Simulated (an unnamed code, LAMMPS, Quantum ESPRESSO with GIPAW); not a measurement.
# Si10S20: predicting 29Si parameters site by site

The model is a thiosilicate glass of 30 atoms, Si10S20, relaxed by DFT.

```xyz
30
Lattice="8.9351 -0.0334 -0.2326 -0.0334 8.8202 -0.0391 -0.2326 -0.0391 8.5009" Properties=species:S:1:pos:R:3 pbc="T T T"
Si    2.1925    2.8813    2.0353
Si   -0.0957    2.6088    8.0496
Si    7.8539    6.1897    8.0149
Si    8.5374    8.6112    5.5174
Si    5.2143    4.3074    3.9364
Si    2.0231    5.9840    1.4553
Si    5.8362    8.0677    3.4740
Si    2.6992    8.6519    4.2224
Si    6.2713    1.9795    1.4859
Si    4.7077    4.5577    7.8343
S     1.6127    7.9312    5.9611
S     7.0268    7.6750    6.7335
S     4.6606    8.9216    5.0701
S     6.4738    5.9924    3.6719
S     3.1670    6.8941    3.0568
S     6.6508    2.7899    3.4658
S     4.0119    4.0803    2.1414
S     5.5402    2.5396   -0.4841
S     4.0484    4.2871    5.7132
S     3.0007    5.6149   -0.4438
S     7.9810    8.5266    3.4525
S     5.1664    0.1428    1.6371
S     2.2018    2.1496    0.0132
S     8.5162    4.5402    6.8865
S     1.8224    1.7270    3.7947
S    -0.5319    1.9172    6.0818
S     6.0409    5.7416    9.0640
S     0.5915    7.4420    0.8289
S     8.3279    1.5624    1.0247
S     0.7434    4.4553    2.2551
```

Atoms are numbered through the whole cell, in this order.

```tsv
atom	surroundings	further	mean bond (Å)	bridge angle (°)
Si1	Q4	next 4 Si	2.155	110
Si2	Q4	next 4 Si	2.161	112
Si3	Q4	next 4 Si	2.132	112
Si4	Q4	next 4 Si	2.139	110
Si5	Q4	next 4 Si	2.140	122
Si6	Q4	next 4 Si	2.155	113
Si7	Q4	next 4 Si	2.182	109
Si8	Q4	next 4 Si	2.160	115
Si9	Q4	next 4 Si	2.161	111
Si10	Q4	next 4 Si	2.189	120
```

Q: Estimate the NMR parameters of these atoms (PBE; GIPAW shieldings, PAW field gradients).

σ_iso holds no macroscopic shape term. These nuclei have spin ½ and no quadrupolar coupling.

```tsv
atom	σ_iso (ppm)	span (ppm)
Si1	323.2	115.9
Si2	305.0	98.2
Si3	324.8	90.3
Si4	316.1	44.6
Si5	331.8	142.2
Si6	355.3	134.6
Si7	325.9	135.7
Si8	311.1	55.3
Si9	324.2	106.1
Si10	308.3	182.6
```

The shares of structural units belong to this one small cell, cooled at 100 K/ps, and are not those of a real glass. The network was inherited from an oxide model and only relaxed after the swap, so homopolar bonds and edge-sharing tetrahedra are likely too rare. The k mesh (2×2×2, shifted) is coarse and was not converged for this cell. The reference line of 29Si has a scatter of 1.4 ppm.

Source: calculation with the unnamed code and Quantum ESPRESSO with GIPAW.

Measured cost of this study's runs, whether or not they are used above (PBE, SiS2, 30 atoms, k-mesh 2×2×2), on shared hosts:

| program | run | cutoff | hardware | wall time |
| --- | --- | --- | --- | --- |
| unnamed code | SCF and fields at the nuclei | 420 eV | 4 threads of Arm Neoverse V1 | 16 s |

Each time is that of one step. Some steps read the files of earlier runs, which need not all be listed here.

[Logs are printed without paths, hosts, clocks, repeated set-up lines and the standing remarks that a program may print on its own settings, such as how far it seeks lower states.]

[Hosts, paths, dates, database ids (printed as entryN), source tags and the programs' standing remarks are cut or masked in the printed files.]

[Where a shifted k mesh is named, it is that of the shielding runs; field gradients and relaxations by the unnamed code can have run on the unshifted mesh.]

[This study's Quantum ESPRESSO runs used a patched development version (8.0dev).]
